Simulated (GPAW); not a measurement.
## 1T-MnI2 monolayer: simulated STM images

Aim: Tersoff-Hamann images of 1T-MnI2 monolayer at several biases.

Method: GPAW, PAW setups; layer in a repeated cell with vacuum, relaxation of atoms and in-plane cell, in the first sound run; inputs show where later runs differ, in GPAW 26.7.0.

## 1. The structure

The cell holds 3 atoms: 2 I and 1 Mn. Its edges and angles: a = 3.798 Å, b = 3.798 Å, c = 21.253 Å, α = 90.0°, β = 90.0°, γ = 120.0°. Vacuum lies along c.

## 2. Relaxation

The atoms are relaxed first, since the surface dipole, and with it the work function, follows the positions of the outer layers.

File run.py:

```python
import json
import numpy as np
from ase import Atoms
from ase.filters import FrechetCellFilter
from ase.optimize import BFGS
from gpaw import GPAW, PW

slab = Atoms(
    ['I', 'Mn', 'I'],
    positions=[
        [1.89923, 1.09652, 9.00000],
        [0.00000, 0.00000, 10.62672],
        [-0.00000, 2.19304, 12.25344]],
    cell=[[3.79845, 0.0, 0.0], [-1.89923, 3.28956, 0.0], [0.0, 0.0, 21.2534]],
    pbc=[True, True, True],
    magmoms=[0.0, 4.0, 0.0])

slab.calc = GPAW(mode=PW(600), xc='PBE', kpts={'size': (9, 9, 1), 'gamma': True},
                 occupations={'name': 'fermi-dirac', 'width': 0.05}, nbands='160%',
                 convergence={'density': 1e-05}, maxiter=200,
                 symmetry={'tolerance': 1e-3}, txt='slab.txt')
result = {}
# The in-plane cell is free; stress needs a cell that repeats along all three vectors
path = []
opt = BFGS(FrechetCellFilter(slab, mask=[1, 1, 0, 0, 0, 1]), maxstep=0.2)
opt.attach(lambda: path.append((slab.get_potential_energy(), slab.positions.tolist(), slab.get_forces().tolist())))
result['relaxed'] = bool(opt.run(fmax=0.02, steps=45))
result['path'] = path
result['cell'] = slab.cell.tolist()
print('in-plane lattice', slab.cell.cellpar().round(4)[[0, 1, 5]])
energy = slab.get_potential_energy()
fermi = slab.calc.get_fermi_level()
v = slab.calc.get_electrostatic_potential().mean((0, 1)) - fermi
n = slab.calc.get_pseudo_density().mean((0, 1))
L = slab.cell[2, 2]
z = np.arange(len(v)) * L / len(v)
low, high = slab.positions[:, 2].min(), slab.positions[:, 2].max()
below, above = np.interp([low - 6.8, high + 6.8], z, v)
slopes = [np.interp(x, z, np.gradient(v, z)) for x in (low - 6.8, high + 6.8)]
eps = np.array([[slab.calc.get_eigenvalues(k, s) for k in range(len(slab.calc.get_ibz_k_points()))]
                for s in range(slab.calc.get_number_of_spins())]) - fermi
top, bottom = eps[eps < 0].max(), eps[eps > 0].min()
dipole = slab.get_dipole_moment()[2]
print(f'energy {energy:.4f} eV, Fermi level {fermi:.4f} eV, dipole {dipole:.5f} e A')
print(f'potential 6.8 A off the faces, from the Fermi level: lower {below:.4f} eV, upper {above:.4f} eV')
print(f'slope of the potential there: lower {slopes[0]:.5f}, upper {slopes[1]:.5f} eV/A')
print(f'nearest levels on the mesh: {top:.4f} and {bottom:.4f} eV')
print('magnetic moment', round(slab.get_magnetic_moment(), 3))
result.update(energy=energy, fermi=fermi, dipole=dipole, below=below, above=above, slopes=slopes, edges=[top, bottom],
              z=z.tolist(), v=v.tolist(), n=n.tolist(), positions=slab.positions.tolist(),
              forces=slab.get_forces(apply_constraint=False).tolist(), moments=slab.get_magnetic_moments().tolist())
json.dump(result, open('result.json', 'w'))
```

Launch:

```console
$ OMP_NUM_THREADS=1 OPENBLAS_NUM_THREADS=1 python run.py
```

What it wrote:

```text
Step          Energy          fmax
BFGS:    0      -13.401963        1.993718
BFGS:    1      -13.544411        1.693580
BFGS:    2      -13.897393        0.392108
BFGS:    3      -13.911004        0.218784
BFGS:    4      -13.915048        0.260235
BFGS:    5      -13.920621        0.274861
BFGS:    6      -13.930262        0.238655
BFGS:    7      -13.938967        0.133013
BFGS:    8      -13.942410        0.048568
BFGS:    9      -13.942815        0.009474
in-plane lattice [  4.1662   4.1662 120.    ]
energy -13.9428 eV, Fermi level -2.0101 eV, dipole 0.00063 e A
potential 6.8 A off the faces, from the Fermi level: lower 4.8868 eV, upper 4.8856 eV
slope of the potential there: lower 0.00025, upper 0.00030 eV/A
nearest levels on the mesh: -0.5895 and 0.6176 eV
magnetic moment 5.0
```

It took 24 min on 1 thread of Arm Neoverse V1, shared host; peak memory 0.63 GiB.

This step gave:

```
dipole along the normal                    : 6.28e-4 e·Å
levels nearest the Fermi level on the mesh : -0.5895, 0.6176 eV from the Fermi level
site moments                               : 0.08030, 4.278, 0.08030 μB
sum of the site moments                    : 4.438 μB
```

Electrostatic potential energy of an electron (without an applied field's), less the Fermi level, planar mean against z:

```tsv
z (Å)	electrostatic potential energy of an electron (without an applied field's), less the Fermi level, planar mean (eV)
0.0	4.89
0.5	4.89
1.0	4.89
1.5	4.89
2.0	4.89
2.5	4.89
3.0	4.89
3.5	4.89
4.0	4.89
4.5	4.89
5.0	4.89
5.5	4.89
6.0	4.88
6.5	4.85
7.0	4.73
7.5	4.20
8.0	1.95
8.5	-5.95
9.0	-14.6
9.5	-6.33
10.0	-2.64
10.5	-6.32
11.0	-4.35
11.5	-3.06
12.0	-11.4
12.5	-12.0
13.0	-1.03
13.5	3.44
14.0	4.55
14.5	4.81
15.0	4.87
15.5	4.88
16.0	4.88
16.5	4.88
17.0	4.88
17.5	4.89
18.0	4.89
18.5	4.89
19.0	4.89
19.5	4.89
20.0	4.89
20.5	4.89
21.0	4.89
```

The pseudo valence density, planar mean oscillates, so the rows of the table below give means over windows of 1 Å about each position, cut where the curve ends. Its maxima inside the range that stand out by 2 % of the span (Å: e/Å³): 8.5: 0.257, 9.5: 0.298, 10.7: 1.17, 11.7: 0.298, 12.8: 0.257. Its minima: 9.0: 0.132, 9.9: 0.266, 11.4: 0.266, 12.2: 0.132.

Table of pseudo valence density, planar mean by z; means over each step:

```tsv
z (Å)	pseudo valence density, planar mean (e/Å³)
5	3.0e-5
6	5.7e-4
7	0.0109
8	0.136
9	0.207
10	0.469
11	0.681
12	0.222
13	0.179
14	0.0230
15	0.00121
16	6.3e-5
```

Site moment by atom:

```tsv
atom	site moment (μB)
I1	0.08
Mn2	4.28
I3	0.08
```

The relaxation lowered the energy of the cell by 0.543 eV (energies extrapolated to zero smearing; the optimiser's log prints free energies). The largest force left on a free atom is 6.3e-4 eV/Å.

## 3. The slab's potential

With the geometry fixed, the planar mean of the potential gives the vacuum level on each side.

This step: GPAW, PAW setups; slab in vacuum (GPAW 26.7.0).

The cell differs from the one that the last finished run ended in (c 21.253 → 21.302 Å).

File run.py:

```python
import json
import numpy as np
from ase import Atoms
from ase.dft.stm import STM
from gpaw import GPAW, PW

slab = Atoms(
    ['I', 'Mn', 'I'],
    positions=[
        [2.08311, 1.20268, 9.00000],
        [-0.00000, 0.00000, 10.65107],
        [0.00000, 2.40536, 12.30215]],
    cell=[[4.1662, 0.0, 0.0], [-2.08311, 3.60804, 0.0], [0.0, 0.0, 21.3021]],
    pbc=[True, True, False],
    magmoms=[0.0, 4.0, 0.0])

slab.calc = GPAW(mode=PW(400), xc='PBE', kpts={'size': (9, 9, 1), 'gamma': True},
                 occupations={'name': 'fermi-dirac', 'width': 0.05}, nbands='160%',
                 convergence={'density': 1e-05}, maxiter=200,
                 poissonsolver={'dipolelayer': 'xy'},
                 symmetry={'tolerance': 1e-3}, txt='slab.txt')
result = {}
energy = slab.get_potential_energy()
fermi = slab.calc.get_fermi_level()
v = slab.calc.get_electrostatic_potential().mean((0, 1)) - fermi
n = slab.calc.get_pseudo_density().mean((0, 1))
L = slab.cell[2, 2]
z = np.arange(len(v)) * L / len(v)
low, high = slab.positions[:, 2].min(), slab.positions[:, 2].max()
below, above = np.interp([low - 6.8, high + 6.8], z, v)
slopes = [np.interp(x, z, np.gradient(v, z)) for x in (low - 6.8, high + 6.8)]
eps = np.array([[slab.calc.get_eigenvalues(k, s) for k in range(len(slab.calc.get_ibz_k_points()))]
                for s in range(slab.calc.get_number_of_spins())]) - fermi
top, bottom = eps[eps < 0].max(), eps[eps > 0].min()
dipole = slab.get_dipole_moment()[2]
print(f'energy {energy:.4f} eV, Fermi level {fermi:.4f} eV, dipole {dipole:.5f} e A')
print(f'potential 6.8 A off the faces, from the Fermi level: lower {below:.4f} eV, upper {above:.4f} eV')
print(f'slope of the potential there: lower {slopes[0]:.5f}, upper {slopes[1]:.5f} eV/A')
print(f'nearest levels on the mesh: {top:.4f} and {bottom:.4f} eV')
print('magnetic moment', round(slab.get_magnetic_moment(), 3))
result.update(energy=energy, fermi=fermi, dipole=dipole, below=below, above=above, slopes=slopes, edges=[top, bottom],
              z=z.tolist(), v=v.tolist(), n=n.tolist(), positions=slab.positions.tolist(),
              forces=slab.get_forces(apply_constraint=False).tolist(), moments=slab.get_magnetic_moments().tolist())

# Images need the states of the whole zone, up to time reversal
slab.calc = slab.calc.fixed_density(symmetry={'point_group': False}, txt='states.txt', nbands='250%',
                                    convergence={'bands': 'CBM+1.8'})
stm = STM(slab)
result['stm'] = []
for bias in [-2.0, -1.0, 1.5]:
    height = high + 4.0
    current = stm.get_averaged_current(bias, height)
    x, y, h = stm.scan(bias, current)
    i, f = divmod(height / L * stm.ldos.shape[2], 1)
    I = abs((1 - f) * stm.ldos[:, :, int(i)] + f * stm.ldos[:, :, int(i) + 1])
    print(f'bias {bias} V: mean current at 4.0 A {current:.4e}, corrugation {np.ptp(h):.4f} A')
    result['stm'].append(dict(bias=bias, current=current, h=(h - high).tolist(), I=I.tolist()))
json.dump(result, open('result.json', 'w'))
```

What it wrote:

```text
energy -13.9275 eV, Fermi level -2.0162 eV, dipole 0.00070 e A
potential 6.8 A off the faces, from the Fermi level: lower 4.8893 eV, upper 4.8823 eV
slope of the potential there: lower -0.00003, upper 0.00003 eV/A
nearest levels on the mesh: -0.5888 and 0.6168 eV
magnetic moment 5.0
bias -2.0 V: mean current at 4.0 A 8.0729e-06, corrugation 0.3549 A
bias -1.0 V: mean current at 4.0 A 1.8464e-06, corrugation 0.6009 A
bias 1.5 V: mean current at 4.0 A 4.3939e-06, corrugation 0.3465 A
```

Wall time 6.4 min (1 thread); peak memory 0.7 GiB.

Numbers from this step:

```
dipole along the normal                    : 7.05e-4 e·Å
levels nearest the Fermi level on the mesh : -0.5888, 0.6168 eV from the Fermi level
upper work function                        : 4.882 eV
lower work function                        : 4.889 eV
site moments                               : 0.08022, 4.277, 0.08022 μB
corrugation -2                             : 0.3549 Å
corrugation -1                             : 0.6009 Å
corrugation 1.5                            : 0.3465 Å
upper ionisation energy                    : 5.471 eV
sum of the site moments                    : 4.437 μB
```

The electrostatic potential energy of an electron (without an applied field's), less the Fermi level, planar mean by z:

```tsv
z (Å)	electrostatic potential energy of an electron (without an applied field's), less the Fermi level, planar mean (eV)
0.0	4.89
0.5	4.89
1.0	4.89
1.5	4.89
2.0	4.89
2.5	4.89
3.0	4.89
3.5	4.89
4.0	4.89
4.5	4.89
5.0	4.89
5.5	4.89
6.0	4.88
6.5	4.86
7.0	4.74
7.5	4.25
8.0	2.14
8.5	-5.40
9.0	-14.5
9.5	-6.79
10.0	-2.56
10.5	-6.17
11.0	-4.57
11.5	-2.88
12.0	-10.9
12.5	-12.4
13.0	-1.43
13.5	3.33
14.0	4.52
14.5	4.80
15.0	4.86
15.5	4.88
16.0	4.88
16.5	4.88
17.0	4.88
17.5	4.88
18.0	4.88
18.5	4.88
19.0	4.88
19.5	4.88
20.0	4.88
20.5	4.88
21.0	4.88
```

Table of pseudo valence density, planar mean by z:

z (Å), pseudo valence density, planar mean (e/Å³) and a bar:
```
      5.5       0.00 
      6.0       0.00 
      6.5       0.00 
      7.0       0.01 
      7.5       0.03 #
      8.0       0.12 ###
      8.5       0.25 #######
      9.0       0.14 ####
      9.5       0.29 ########
     10.0       0.29 #########
     10.5       1.03 ##############################
     11.0       0.67 ####################
     11.5       0.27 ########
     12.0       0.24 #######
     12.5       0.18 #####
     13.0       0.22 ######
     13.5       0.07 ##
     14.0       0.02 #
     14.5       0.00 
     15.0       0.00 
     15.5       0.00 
     16.0       0.00
```

Tip height over the top atom over a1 and a2. Sample bias -2 V, constant current at the mean current 4.0 Å over the top atom.

Values in Å, 12 rows by 16 columns, each cell a mean:
```
3.86 3.88 3.93 3.97 4.02 4.05 4.07 4.07 4.07 4.06 4.04 4.01 3.96 3.91 3.87 3.86
3.89 3.94 4.00 4.04 4.08 4.11 4.12 4.12 4.11 4.09 4.06 4.02 3.96 3.91 3.88 3.87
3.95 4.00 4.05 4.09 4.13 4.15 4.16 4.16 4.13 4.10 4.06 4.01 3.95 3.90 3.88 3.89
4.00 4.05 4.09 4.13 4.17 4.18 4.17 4.16 4.12 4.08 4.03 3.98 3.92 3.89 3.90 3.93
4.03 4.07 4.11 4.15 4.17 4.17 4.16 4.13 4.08 4.04 3.99 3.93 3.89 3.88 3.91 3.96
4.04 4.07 4.11 4.14 4.15 4.14 4.11 4.08 4.04 3.99 3.93 3.88 3.87 3.88 3.92 3.98
4.03 4.06 4.08 4.10 4.09 4.08 4.05 4.02 3.96 3.91 3.87 3.84 3.85 3.88 3.92 3.98
4.01 4.03 4.05 4.05 4.04 4.02 3.98 3.94 3.89 3.86 3.83 3.83 3.85 3.88 3.92 3.96
3.96 3.98 3.99 3.98 3.97 3.94 3.91 3.88 3.86 3.84 3.83 3.84 3.86 3.88 3.90 3.94
3.90 3.91 3.91 3.90 3.90 3.89 3.89 3.88 3.88 3.88 3.88 3.88 3.88 3.89 3.89 3.90
3.87 3.87 3.87 3.88 3.89 3.91 3.92 3.93 3.94 3.94 3.94 3.92 3.91 3.89 3.88 3.87
3.85 3.86 3.87 3.90 3.94 3.97 3.99 4.01 4.01 4.01 4.00 3.97 3.94 3.90 3.87 3.86
```
Columns: a1 from 0 to 0.95; rows upwards: a2 from 0 to 0.95.

Local density of states summed over the bias window over a1 and a2. Sample bias -2 V, constant height 4.0 Å over the top atom.

Ten even steps from '0' (0.52 × 1e-5 arbitrary) to '9' (1.37 × 1e-5 arbitrary):
```
00112344555544321100
01123456666654321100
11234567887654321100
12346788988764321101
23457899998754321111
24568999998654211111
34678999987643211112
35689999986532111112
45688998865421100112
45678887654321000123
45667766543210000123
34556554322100000122
34444443211000000112
23333322110000000112
22222211100000000111
11111111100000001111
11111111111111111111
00000111112221111100
00001112223322211100
00011223344433221100
```
Columns: a1 from 0 to 0.95; rows upwards: a2 from 0 to 0.95.

Tip height over the top atom over a1 and a2. Sample bias -1 V, constant current at the mean current 4.0 Å over the top atom.

Values in Å, 12 rows by 16 columns, each cell a mean:
```
3.85 3.88 3.93 3.99 4.04 4.06 4.08 4.09 4.09 4.08 4.06 4.02 3.97 3.91 3.87 3.85
3.89 3.95 4.01 4.06 4.11 4.14 4.16 4.17 4.15 4.12 4.08 4.04 3.97 3.91 3.87 3.86
3.95 4.02 4.08 4.13 4.18 4.20 4.21 4.20 4.18 4.14 4.08 4.03 3.95 3.89 3.87 3.88
4.00 4.06 4.13 4.18 4.21 4.23 4.22 4.20 4.16 4.10 4.04 3.97 3.89 3.86 3.87 3.91
4.03 4.09 4.15 4.19 4.22 4.22 4.20 4.17 4.11 4.05 3.97 3.89 3.83 3.83 3.86 3.93
4.04 4.09 4.15 4.18 4.19 4.18 4.15 4.10 4.04 3.96 3.87 3.80 3.76 3.79 3.86 3.95
4.03 4.08 4.11 4.14 4.13 4.10 4.06 4.01 3.92 3.83 3.74 3.68 3.69 3.77 3.86 3.95
4.01 4.05 4.07 4.07 4.06 4.02 3.97 3.90 3.80 3.72 3.65 3.64 3.68 3.77 3.85 3.93
3.97 4.00 4.01 4.00 3.97 3.92 3.87 3.81 3.74 3.68 3.65 3.67 3.73 3.80 3.85 3.91
3.90 3.91 3.91 3.90 3.88 3.86 3.84 3.81 3.78 3.77 3.77 3.78 3.81 3.84 3.86 3.88
3.86 3.86 3.87 3.87 3.87 3.88 3.88 3.88 3.89 3.89 3.88 3.87 3.87 3.87 3.86 3.86
3.84 3.85 3.87 3.89 3.93 3.96 3.98 4.00 4.00 4.00 3.99 3.96 3.93 3.89 3.87 3.85
```
Columns: a1 from 0 to 0.95; rows upwards: a2 from 0 to 0.95.

Local density of states summed over the bias window over a1 and a2. Sample bias -1 V, constant height 4.0 Å over the top atom.

Ten even steps from '0' (0.74 × 1e-6 arbitrary) to '9' (3.60 × 1e-6 arbitrary):
```
11223445555554432211
12234556676655432211
22345677887765432222
23456788988765432222
34567899998765432222
34578999998754322122
35678999987653221122
45689999986543211123
45788998875432111123
45678887654321000123
45677776543210000123
45566655432100000123
34555543321000000123
34444432210000000122
33333322110000001122
22222221110000011122
22222211111111111122
11122222222222222222
11122222333333222221
11122333444443332211
```
Columns: a1 from 0 to 0.95; rows upwards: a2 from 0 to 0.95.

Tip height over the top atom over a1 and a2. Sample bias 1.5 V, constant current at the mean current 4.0 Å over the top atom.

Ten even steps from '0' (3.83 Å) to '9' (4.18 Å):
```
00123456677665432100
01234567777765432100
12345677887765432100
23456788988765432111
34567899998765432112
45678999998765431113
56778999987765321123
56789999987654321234
67788998877643222234
67778887776532212235
66777777665422222245
56666666543222122234
55555555432222222234
44444443322212122233
33333332222222222223
22222211122222221112
11111111222222221111
00001112333433321110
00001233445544332100
00012345566655432100
```
Columns: a1 from 0 to 0.95; rows upwards: a2 from 0 to 0.95.

Local density of states summed over the bias window over a1 and a2. Sample bias 1.5 V, constant height 4.0 Å over the top atom.

Ten even steps from '0' (3.06 × 1e-6 arbitrary) to '9' (6.89 × 1e-6 arbitrary):
```
00112344555544321100
01123455666554321100
11234567777654321100
12345678887654321101
23456789987654321111
24567899987654221112
34578999987543211112
45678999876543211123
45678888765432111123
45677777654322111223
45566665543221111223
44555554432211111223
34444443322111111223
23333322211111111122
22222221111111111112
11111111111111111111
11111111112222111111
00000111222222211100
00001122333333221100
00011233444443321100
```
Columns: a1 from 0 to 0.95; rows upwards: a2 from 0 to 0.95.

The layer is gapped, so the Fermi level lies somewhere inside the gap, set by smearing and numerics, and these work functions are no property of the material; the band edges below the vacuum level are. The potential is flat to 3.2e-5 eV/Å where it is read, so the vacuum is wide enough.

## 4. A changed run

One more run, with changed settings.

Edit run.py of step 3 so:

```diff
@@ -3,3 +3,2 @@
 from ase import Atoms
-from ase.dft.stm import STM
 from gpaw import GPAW, PW
@@ -16,5 +15,5 @@
 
-slab.calc = GPAW(mode=PW(400), xc='PBE', kpts={'size': (9, 9, 1), 'gamma': True},
+slab.calc = GPAW(mode=PW(400), xc='pbe96', kpts={'size': (9, 9, 1), 'gamma': True},
                  occupations={'name': 'fermi-dirac', 'width': 0.05}, nbands='160%',
-                 convergence={'density': 1e-05}, maxiter=200,
+                 convergence={'density': 1e-05}, maxiter=75,
                  poissonsolver={'dipolelayer': 'xy'},
@@ -43,16 +42,2 @@
               forces=slab.get_forces(apply_constraint=False).tolist(), moments=slab.get_magnetic_moments().tolist())
-
-# Images need the states of the whole zone, up to time reversal
-slab.calc = slab.calc.fixed_density(symmetry={'point_group': False}, txt='states.txt', nbands='250%',
-                                    convergence={'bands': 'CBM+1.8'})
-stm = STM(slab)
-result['stm'] = []
-for bias in [-2.0, -1.0, 1.5]:
-    height = high + 4.0
-    current = stm.get_averaged_current(bias, height)
-    x, y, h = stm.scan(bias, current)
-    i, f = divmod(height / L * stm.ldos.shape[2], 1)
-    I = abs((1 - f) * stm.ldos[:, :, int(i)] + f * stm.ldos[:, :, int(i) + 1])
-    print(f'bias {bias} V: mean current at 4.0 A {current:.4e}, corrugation {np.ptp(h):.4f} A')
-    result['stm'].append(dict(bias=bias, current=current, h=(h - high).tolist(), I=I.tolist()))
 json.dump(result, open('result.json', 'w'))
```

What it wrote:

```text
NameError: Unknown functional: pbe96.
```

The job ended after 0.83 s (1 thread; peak memory 0.1 GiB).

The program refused the input before any cycle.

The program's message: “NameError: Unknown functional: pbe96.”

The change that led to it: xc = "pbe96".

## 5. What came out

| Item | Value |
| --- | --- |
| work function, upper and lower face (Fermi level placed in the gap by the smearing) | 4.882 and 4.889 eV |
| ionisation energy from the upper face (highest filled level on the mesh) | 5.47 eV |
| electron affinity from the upper face (lowest empty Kohn-Sham level on the mesh) | 4.27 eV |
| dipole along the normal | 7.0e-4 e Å |
| corrugation at -2 V | 0.355 Å |
| corrugation at -1 V | 0.601 Å |
| corrugation at 1.5 V | 0.347 Å |

In words: The corrugation at constant current is largest at -1 V, where the tip height varies by 0.60 Å over the cell. Negative sample bias images filled states, positive bias empty ones. The levels nearest the Fermi level on the mesh lie 1.21 eV apart, so the slab is gapped there: the smearing puts the Fermi level inside the gap, and from either face the ionisation energy is the work function plus 0.59 eV. Both are Kohn-Sham levels on the mesh, and semilocal gaps are too small, so the affinity tends to come out too large and the ionisation energy too small. The images are of Tersoff-Hamann type: an s-wave tip, no tip-sample forces, heights closer than in a microscope. The starting lattice was a guess from atomic radii; the relaxation moved it by 10 %. With elements this heavy, spin-orbit coupling can move band edges by tenths of an eV. Biases count from a Fermi level whose place in the gap is arbitrary, so only their reach past the band edges has a meaning. The small printed dipole stands for a step of -8.5 meV from the lower to the upper face, and the probes find -7.0 meV; values this small are near the numerical noise of both. One magnetic start was tried; another order may lie lower. The layer's cell and atoms come from the relaxation; spin-orbit coupling and temperature are left out.

[Logs are printed without paths, hosts, clocks, repeated set-up lines and the standing remarks that a program may print on its own settings, such as how far it seeks lower states.]

[Hosts, paths, dates, database ids (printed as entryN), source tags and the programs' standing remarks are cut or masked in the printed files.]
